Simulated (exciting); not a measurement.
# RaF2: the F K edge from the Bethe–Salpeter equation, part 2 of 3

Wanted: the near-edge spectrum and the bound core excitons at the F K edge of RaF2.

exciting sodium; X-ray absorption, core-level Bethe-Salpeter equation, exchange and statically screened direct term, Tamm-Dancoff, all-electron LAPW+lo PBEsol.

So far. Step 3 (A richer basis for the empty states): Against the first ground state the total energy moves by -14 meV an atom and the gap by -0.02 eV.

The database entry behind the starting cell is an old determination (1936), so it need not match the best structure at ambient conditions.

## (4) Screening, kernels and BSE for F atom 2

The absorber has 4 Ra at 2.76 Å (tetrahedral, site symmetry -43m).

Contents of input.xml:

```
<input>
  <title>RaF2</title>
  <structure speciespath="." autormt="false" epslat="1.0e-5">
    <crystal>
      <basevect>0.0000000000 6.0168879797 6.0168879797</basevect>
      <basevect>6.0168879797 0.0000000000 6.0168879797</basevect>
      <basevect>6.0168879797 6.0168879797 0.0000000000</basevect>
    </crystal>
    <species speciesfile="Ra.xml" rmt="2.464">
      <atom coord="0.0000000000 0.0000000000 0.0000000000"/>
    </species>
    <species speciesfile="F.xml" rmt="2.300">
      <atom coord="0.7500000000 0.7500000000 0.7500000000"/>
      <atom coord="0.2500000000 0.2500000000 0.2500000000"/>
    </species>
  </structure>
  <groundstate do="skip" xctype="GGA_PBE_SOL" ngridk="4 4 4" rgkmax="7" gmaxvr="14" nempty="8" swidth="0.001" maxscl="100" epsengy="1e-5"/>
  <xs xstype="BSE" ngridk="4 4 4" ngridq="4 4 4" vkloff="0.097 0.273 0.493" rgkmax="7" nempty="28" gqmax="3" lmaxapwwf="5" lmaxemat="2" broad="0.01654" tevout="true">
    <energywindow intv="23.618 25.235" points="439"/>
    <screening screentype="full" nempty="49"/>
    <BSE xas="true" xasspecies="2" xasatom="1" xasedge="K" bsetype="singlet" nstlxas="1 24"/>
    <qpointset>
      <qpoint>0 0 0</qpoint>
    </qpointset>
    <plan>
      <doonly task="xsgeneigvec"/>
      <doonly task="writepmatxs"/>
      <doonly task="scrgeneigvec"/>
      <doonly task="scrwritepmat"/>
      <doonly task="screen"/>
      <doonly task="scrcoulint"/>
      <doonly task="exccoulint"/>
    </plan>
  </xs>
</input>
```

Contents of input.xml for the last start (plan only):

```
  <plan>
    <doonly task="bse"/>
  </plan>
```

Started as:

```bash
OMP_NUM_THREADS=1 mpirun -n 2 exciting
OMP_NUM_THREADS=2 exciting
```

Numbers of over 12 decimals in the logs are rounded to 6 here.

The program printed:

```text
| EXCITING SODIUM started for task xsgeneigvec ( 301)                          =
One-shot GS runs for BSE calculations
One-shot GS runs for k+qmt/2 grids
Info(xsgeneigvec): Generating eigenvectors for Q-point      1
Info(xsgeneigvec): Generation of eigenvectors finished
| EXCITING SODIUM started for task writepmatxs ( 320)                          =
Info(writepmatxs): Momentum matrix elements finished
| EXCITING SODIUM started for task scrgeneigvec ( 401)                         =
One-shot GS runs for BSE calculations
One-shot GS runs for k+qmt/2 grids
Info(xsgeneigvec): Generating eigenvectors for Q-point      1
Using screening GS parameters.
Info(xsgeneigvec): Generation of eigenvectors finished
| EXCITING SODIUM started for task scrwritepmat ( 420)                         =
Info(writepmatxs): Momentum matrix elements finished
Info(scrwritepmat): Momentum matrix elements for screening finished
| EXCITING SODIUM started for task screen ( 430)                               =
Info(screenlauncher): Calculating screening for unshifted q-grid.
Info(screenlauncher): Number of q points:       8
Info(screenlauncher): lowest (partially)  unoccupied state:     18
Info(screenlauncher): highest (partially) occupied state  :     17
Info(screenlauncher): number of occupied states considered:   17
Info(screenlauncher): number of unoccupied states considered:   50
Info(screenlauncher): Starting loop over q-points
Info(screenlauncher): Screening for unshifted q-grid finished
Info(screenlauncher): Screening finished
| EXCITING SODIUM started for task scrcoulint ( 440)                           =
Info(scrcoulintlauncher): Setting up screened Coulomb interaction matrix W.
Info(scrcoulintlauncher): Using momentum transfer vectors from list :   1 to  1
Info(scrcoulintlauncher): Calculating screened Coulomb interaction matrix W
Info(scrcoulintlauncher): Momentum transfer list index: iqmt=  1
Info(scrcoulintlauncher): Momentum transfer: vqmtl=   0.000   0.000   0.000
Info(scrcoulintlauncher): Calculating RR block of W
Info(scrcoulint): Inspecting occupations...
Info(setranges_modxs): Number of non-reduced k-points:       64
Info(setranges_modxs): Number of states considered:       46
Info(setranges_modxs): Number of (partially) occupied states:        2
Info(setranges_modxs): Highest (partially) occupied states:       17
Info(setranges_modxs): Number of (partially) unoccupied states:       29
Info(setranges_modxs): Lowest (partially) unoccupied states:       18
Info(scrcoulint): Selecting transitions...
Info(select_transitions): Inspecting transitions in the  band interval:
  lowest occupied state:   1
  highest occupied state:   2
  lowest unoccupied state:  18
  highest unoccupied state:  41
  Opening gap with a scissor of:      0.000/H      0.000/eV
Info(select_transitions): Number of participating transitions:    3072
Info(scrcoulint): Size of file SCCLI will be about     0.071411 GB
Info(scrcoulint): Using q-grid
Info(scrcoulint): Number of reduced q-points:      8
Info(scrcoulint): Number of non-reduced q-points:     64
Info(scrcoulint): Calculating W(G1,G2,qr) fourier coefficients
Info(scrcoulint): Calculating W matrix elements
Info(scrcoulintlauncher): Screened coulomb interaction finished for iqmt=   1
| EXCITING SODIUM started for task exccoulint ( 441)                           =
Info(exccoulintlauncher): Setting up exchange interaction matrix V.
Info(exccoulintlauncher): Using momentum transfer vectors from list :   1 to  1
Info(exccoulintlauncher):Calculating exchange interaction matrix V
Info(exccoulintlauncher): Momentum transfer list index: iqmt=  1
Info(exccoulintlauncher): Momentum transfer: vqmtl=   0.000   0.000   0.000
Info(exccoulintlauncher): Calculating RR block of V
Info(exccoulint): Inspecting occupations...
Info(setranges_modxs): Number of non-reduced k-points:       64
Info(setranges_modxs): Number of states considered:       46
Info(setranges_modxs): Number of (partially) occupied states:        2
Info(setranges_modxs): Highest (partially) occupied states:       17
Info(setranges_modxs): Number of (partially) unoccupied states:       29
Info(setranges_modxs): Lowest (partially) unoccupied states:       18
Info(exccoulint): Selecting transitions...
Info(select_transitions): Inspecting transitions in the  band interval:
  lowest occupied state:   1
  highest occupied state:   2
  lowest unoccupied state:  18
  highest unoccupied state:  41
  Opening gap with a scissor of:      0.000/H      0.000/eV
Info(select_transitions): Number of participating transitions:    3072
Info(exccoulint): Size of file EXCLI will be about     0.071411 GB
Info(exccoulint): Generating plane wave matrix elements for momentum transfer iqmt=   1
  Timing (in seconds)	   :     463.109
Info(exccoulint): Generating V matrix elements
Info(exccoulint): Zeroing Coulomb potential at G+qmt index:  1
Info(exccoulintlauncher): Exchange interaction finished for iqmt=   1
| EXCITING SODIUM started for task bse ( 445)                                  =
Info(bselauncher): Init time:    1.309533
Info(bselauncher): Setting up and diagonalizing BSE Hamiltonian.
Info(bselauncher): Using momentum transfer vectors from list :   1 to  1
Info(bselauncher): Distributing qmt-points over   1 processes.
Info(bselauncher): BSE type: singlet
Info(bselauncher): Momentum transfer list index: iqmt=  1
Info(bselauncher): Momentum transfer: vqmtl=   0.000   0.000   0.000
Info(bse): Inspecting occupations...
Info(setranges_modxs): Number of non-reduced k-points:       64
Info(setranges_modxs): Number of states considered:       46
Info(setranges_modxs): Number of (partially) occupied states:        2
Info(setranges_modxs): Highest (partially) occupied states:       17
Info(setranges_modxs): Number of (partially) unoccupied states:       29
Info(setranges_modxs): Lowest (partially) unoccupied states:       18
Info(select_transitions): Inspecting transitions in the  band interval:
  lowest occupied state:   1
  highest occupied state:   2
  lowest unoccupied state:  18
  highest unoccupied state:  41
  Opening gap with a scissor of:      0.000/H      0.000/eV
Info(select_transitions): Number of participating transitions:    3072
Info(bse): Selecting transitions...
Info(bse):bsegap (eV):   654.994753
Info(bse): Assembling BSE matrix
  RR/RA blocks of global BSE-Hamiltonian:
  Size of the Hamiltonian:    3072
  Number of k-points:      64
  Distributing matrix to   1 processes
  Local matrix shape   3072 x  3072
Info(bse): max local RAM needed for BSE matrices ~     0.140625 GB
Info(setup_bse_block): Setting up RR part of hamiltonian
Info(setup_bse_block): Singlet spin state
Info(bse): Diagonalizing RR Hamiltonian (TDA)
Info(bse): Invoking Lapack routine ZHEEVR
      3072 eigen solutions found in the interval:
         i1=       1 i2=    3072
Info(bse): Writing excition energies and oscillator strengths to text file.
Info(makespectrum_dist): Making spectrum using formula for coupling with time reversed AR basis.
Info(makespectrum_dist): Using formalism for vanishing momentum transfer.
Info(writederived): Writing quantities derived from the macroscopic dielectric function.
Info(bselauncher): Spectrum finished for iqmt=  1
Info(bselauncher): All done for BSE type singlet
```

Wall time 14 min (2 MPI ranks of Arm Neoverse V2, shared host).

Wall time by task: xsgeneigvec 6.9 s, writepmatxs 7.4 s, scrgeneigvec 4.3 s, scrwritepmat 2.9 s, screen 85 s, scrcoulint 4 min, exccoulint 7.8 min, bse 25 s.

The F K spectrum of F atom 2 (energy from the Kohn–Sham onset, core level to the lowest empty state found on the meshes used, 654.69 eV; the ground-state mesh sets it, and the shifted mesh has its lowest transition 0.30 eV above it; Im ε scaled to the maximum of the singlet run; cut below the end of the band set):

| E (eV) | Im ε |
| --- | --- |
| -4.5 | 0.02 |
| -4.0 | 0.03 |
| -3.5 | 0.03 |
| -3.0 | 0.05 |
| -2.5 | 0.07 |
| -2.0 | 0.11 |
| -1.5 | 0.23 |
| -1.0 | 0.61 |
| -0.5 | 0.94 |
| 0.0 | 0.42 |
| 0.5 | 0.31 |
| 1.0 | 0.35 |
| 1.5 | 0.49 |
| 2.0 | 0.75 |
| 2.5 | 0.64 |
| 3.0 | 0.56 |
| 3.5 | 0.49 |
| 4.0 | 0.47 |
| 4.5 | 0.39 |
| 5.0 | 0.25 |
| 5.5 | 0.19 |
| 6.0 | 0.16 |
| 6.5 | 0.16 |
| 7.0 | 0.18 |
| 7.5 | 0.14 |
| 8.0 | 0.11 |
| 8.5 | 0.11 |
| 9.0 | 0.11 |
| 9.5 | 0.11 |
| 10.0 | 0.12 |
| 10.5 | 0.14 |
| 11.0 | 0.13 |
| 11.5 | 0.11 |
| 12.0 | 0.12 |
| 12.5 | 0.12 |
| 13.0 | 0.14 |
| 13.5 | 0.17 |
| 14.0 | 0.24 |
| 14.5 | 0.18 |
| 15.0 | 0.12 |
| 15.5 | 0.10 |
| 16.0 | 0.08 |
| 16.5 | 0.07 |

Maxima (height): -0.6 eV (1.00), 2.0 eV (0.76), 7.0 eV (0.18) and 14.0 eV (0.24).

The Hamiltonian has 3072 rows. The lowest groups of eigenvalues and the brightest ones, on the scale above (the program counts from the shifted mesh's onset, 0.30 eV higher). Core spinors bring spin-forbidden partners, so dark means forbidden by spin or by symmetry, and the shifted mesh splits states that symmetry would keep together:

| energy (eV) | states within 10 meV | relative strength |
| --- | --- | --- |
| -1.060 | 2 | 9.5e-4 |
| -0.662 | 1 | dark |
| -0.647 | 3 | 0.47 |
| -0.629 | 2 | 1.00 |
| -0.337 | 2 | 0.032 |
| -0.075 | 2 | 0.0034 |
| 1.904 | 2 | 0.24 |
| 1.967 | 2 | 0.22 |
| 2.007 | 2 | 0.19 |
| 4.120 | 1 | 0.070 |
| 4.414 | 2 | 0.076 |

## (5) Independent particles

input.xml: that of step 4 with these lines changed.

```diff
@@ -20,3 +20,3 @@
     <screening screentype="full" nempty="49"/>
-    <BSE xas="true" xasspecies="2" xasatom="1" xasedge="K" bsetype="singlet" nstlxas="1 24"/>
+    <BSE xas="true" xasspecies="2" xasatom="1" xasedge="K" bsetype="IP" nstlxas="1 24"/>
     <qpointset>
@@ -25,9 +25,3 @@
     <plan>
-      <doonly task="xsgeneigvec"/>
-      <doonly task="writepmatxs"/>
-      <doonly task="scrgeneigvec"/>
-      <doonly task="scrwritepmat"/>
-      <doonly task="screen"/>
-      <doonly task="scrcoulint"/>
-      <doonly task="exccoulint"/>
+      <doonly task="bse"/>
     </plan>
```

Started as:

```bash
OMP_NUM_THREADS=2 exciting
```

The program printed:

```text
| EXCITING SODIUM started for task bse ( 445)                                  =
Info(bselauncher): Init time:    1.308561
Info(bselauncher): Setting up and diagonalizing BSE Hamiltonian.
Info(bselauncher): Using momentum transfer vectors from list :   1 to  1
Info(bselauncher): Distributing qmt-points over   1 processes.
Info(bselauncher): BSE type: IP
Info(bselauncher): Momentum transfer list index: iqmt=  1
Info(bselauncher): Momentum transfer: vqmtl=   0.000   0.000   0.000
Info(bse): Inspecting occupations...
Info(setranges_modxs): Number of non-reduced k-points:       64
[...]
highest unoccupied state:  41
  Opening gap with a scissor of:      0.000/H      0.000/eV
Info(select_transitions): Number of participating transitions:    3072
Info(bse): Selecting transitions...
Info(bse):bsegap (eV):   654.994753
Info(bse): IP requested, nothing much to do
Info(bse): Writing excition energies and oscillator strengths to text file.
Info(makespectrum_dist): Making spectrum using formula for coupling with time reversed AR basis.
Info(makespectrum_dist): Using formalism for vanishing momentum transfer.
Info(writederived): Writing quantities derived from the macroscopic dielectric function.
Info(bselauncher): Spectrum finished for iqmt=  1
Info(bselauncher): All done for BSE type IP
```

The job ended after 3 s (2 threads).

Maxima (height): 1.7 eV (0.30), 4.3 eV (0.36), 6.3 eV (0.82), 9.2 eV (0.31) and 16.3 eV (0.36); 2 lower ones aren't listed. Against the singlet run the r.m.s. difference is 88 %. Moving the earlier curve by +4.3 eV leaves 44 %. The highest maximum lies at 6.3 eV (0.82), against -0.6 eV (1.00).

## (6) Exchange alone

input.xml: that of step 5 with these lines changed.

```diff
@@ -20,3 +20,3 @@
     <screening screentype="full" nempty="49"/>
-    <BSE xas="true" xasspecies="2" xasatom="1" xasedge="K" bsetype="IP" nstlxas="1 24"/>
+    <BSE xas="true" xasspecies="2" xasatom="1" xasedge="K" bsetype="RPA" nstlxas="1 24"/>
     <qpointset>
```

Started as:

```bash
OMP_NUM_THREADS=2 exciting
```

The program printed:

```text
| EXCITING SODIUM started for task bse ( 445)                                  =
Info(bselauncher): Init time:    1.308176
Info(bselauncher): Setting up and diagonalizing BSE Hamiltonian.
Info(bselauncher): Using momentum transfer vectors from list :   1 to  1
Info(bselauncher): Distributing qmt-points over   1 processes.
Info(bselauncher): BSE type: RPA
Info(bselauncher): Momentum transfer list index: iqmt=  1
Info(bselauncher): Momentum transfer: vqmtl=   0.000   0.000   0.000
Info(bse): Inspecting occupations...
Info(setranges_modxs): Number of non-reduced k-points:       64
[...]
Info(setup_bse_block): Setting up RR part of hamiltonian
Info(setup_bse_block): Using RPA approximation
Info(bse): Diagonalizing RR Hamiltonian (TDA)
Info(bse): Invoking Lapack routine ZHEEVR
      3072 eigen solutions found in the interval:
         i1=       1 i2=    3072
Info(bse): Writing excition energies and oscillator strengths to text file.
Info(makespectrum_dist): Making spectrum using formula for coupling with time reversed AR basis.
Info(makespectrum_dist): Using formalism for vanishing momentum transfer.
Info(writederived): Writing quantities derived from the macroscopic dielectric function.
Info(bselauncher): Spectrum finished for iqmt=  1
Info(bselauncher): All done for BSE type RPA
```

Elapsed: 26 s, on 2 threads.

Maxima (height): 1.7 eV (0.29), 4.4 eV (0.35), 6.3 eV (0.82), 9.3 eV (0.31) and 16.3 eV (0.36); 2 lower ones aren't listed. The spectrum differs from the independent-particle run by 2 % r.m.s.

## (7) Local-field cutoff

Changed against the first singlet run: cutoff of the screened term (bohr⁻¹) from 3 to 4.

input.xml: that of step 6 with these lines changed.

```diff
@@ -17,6 +17,6 @@
   <groundstate do="skip" xctype="GGA_PBE_SOL" ngridk="4 4 4" rgkmax="7" gmaxvr="14" nempty="8" swidth="0.001" maxscl="100" epsengy="1e-5"/>
-  <xs xstype="BSE" ngridk="4 4 4" ngridq="4 4 4" vkloff="0.097 0.273 0.493" rgkmax="7" nempty="28" gqmax="3" lmaxapwwf="5" lmaxemat="2" broad="0.01654" tevout="true">
+  <xs xstype="BSE" ngridk="4 4 4" ngridq="4 4 4" vkloff="0.097 0.273 0.493" rgkmax="7" nempty="28" gqmax="4" lmaxapwwf="5" lmaxemat="2" broad="0.01654" tevout="true">
     <energywindow intv="23.618 25.235" points="439"/>
     <screening screentype="full" nempty="49"/>
-    <BSE xas="true" xasspecies="2" xasatom="1" xasedge="K" bsetype="RPA" nstlxas="1 24"/>
+    <BSE xas="true" xasspecies="2" xasatom="1" xasedge="K" bsetype="singlet" nstlxas="1 24"/>
     <qpointset>
@@ -25,3 +25,5 @@
     <plan>
-      <doonly task="bse"/>
+      <doonly task="xsgeneigvec"/>
+      <doonly task="screen"/>
+      <doonly task="scrcoulint"/>
     </plan>
```

Contents of input.xml for the exchange start (cutoff and plan only):

```
  gqmax="3"
  <plan>
    <doonly task="exccoulint"/>
  </plan>
```

Contents of input.xml for the last start (plan only):

```
  <plan>
    <doonly task="bse"/>
  </plan>
```

Started as:

```bash
OMP_NUM_THREADS=1 mpirun -n 2 exciting
OMP_NUM_THREADS=1 mpirun -n 2 exciting
OMP_NUM_THREADS=2 exciting
```

The program printed:

```text
| EXCITING SODIUM started for task xsgeneigvec ( 301)                          =
One-shot GS runs for BSE calculations
One-shot GS runs for k+qmt/2 grids
Info(xsgeneigvec): Generating eigenvectors for Q-point      1
Info(xsgeneigvec): Generation of eigenvectors finished
| EXCITING SODIUM started for task screen ( 430)                               =
Info(screenlauncher): Calculating screening for unshifted q-grid.
Info(screenlauncher): Number of q points:       8
Info(screenlauncher): lowest (partially)  unoccupied state:     18
[...]
Info(setup_bse_block): Setting up RR part of hamiltonian
Info(setup_bse_block): Singlet spin state
Info(bse): Diagonalizing RR Hamiltonian (TDA)
Info(bse): Invoking Lapack routine ZHEEVR
      3072 eigen solutions found in the interval:
         i1=       1 i2=    3072
Info(bse): Writing excition energies and oscillator strengths to text file.
Info(makespectrum_dist): Making spectrum using formula for coupling with time reversed AR basis.
Info(makespectrum_dist): Using formalism for vanishing momentum transfer.
Info(writederived): Writing quantities derived from the macroscopic dielectric function.
Info(bselauncher): Spectrum finished for iqmt=  1
Info(bselauncher): All done for BSE type singlet
```

Elapsed: 21 min, on 2 MPI ranks.

[end of part 2 of 3]

[Banner, clock and machine lines of the logs are left out without a mark of their own.]

[Logs are printed without paths, hosts, clocks, repeated set-up lines and the standing remarks that a program may print on its own settings, such as how far it seeks lower states.]

[Hosts, paths, dates, database ids (printed as entryN), source tags and the programs' standing remarks are cut or masked in the printed files.]
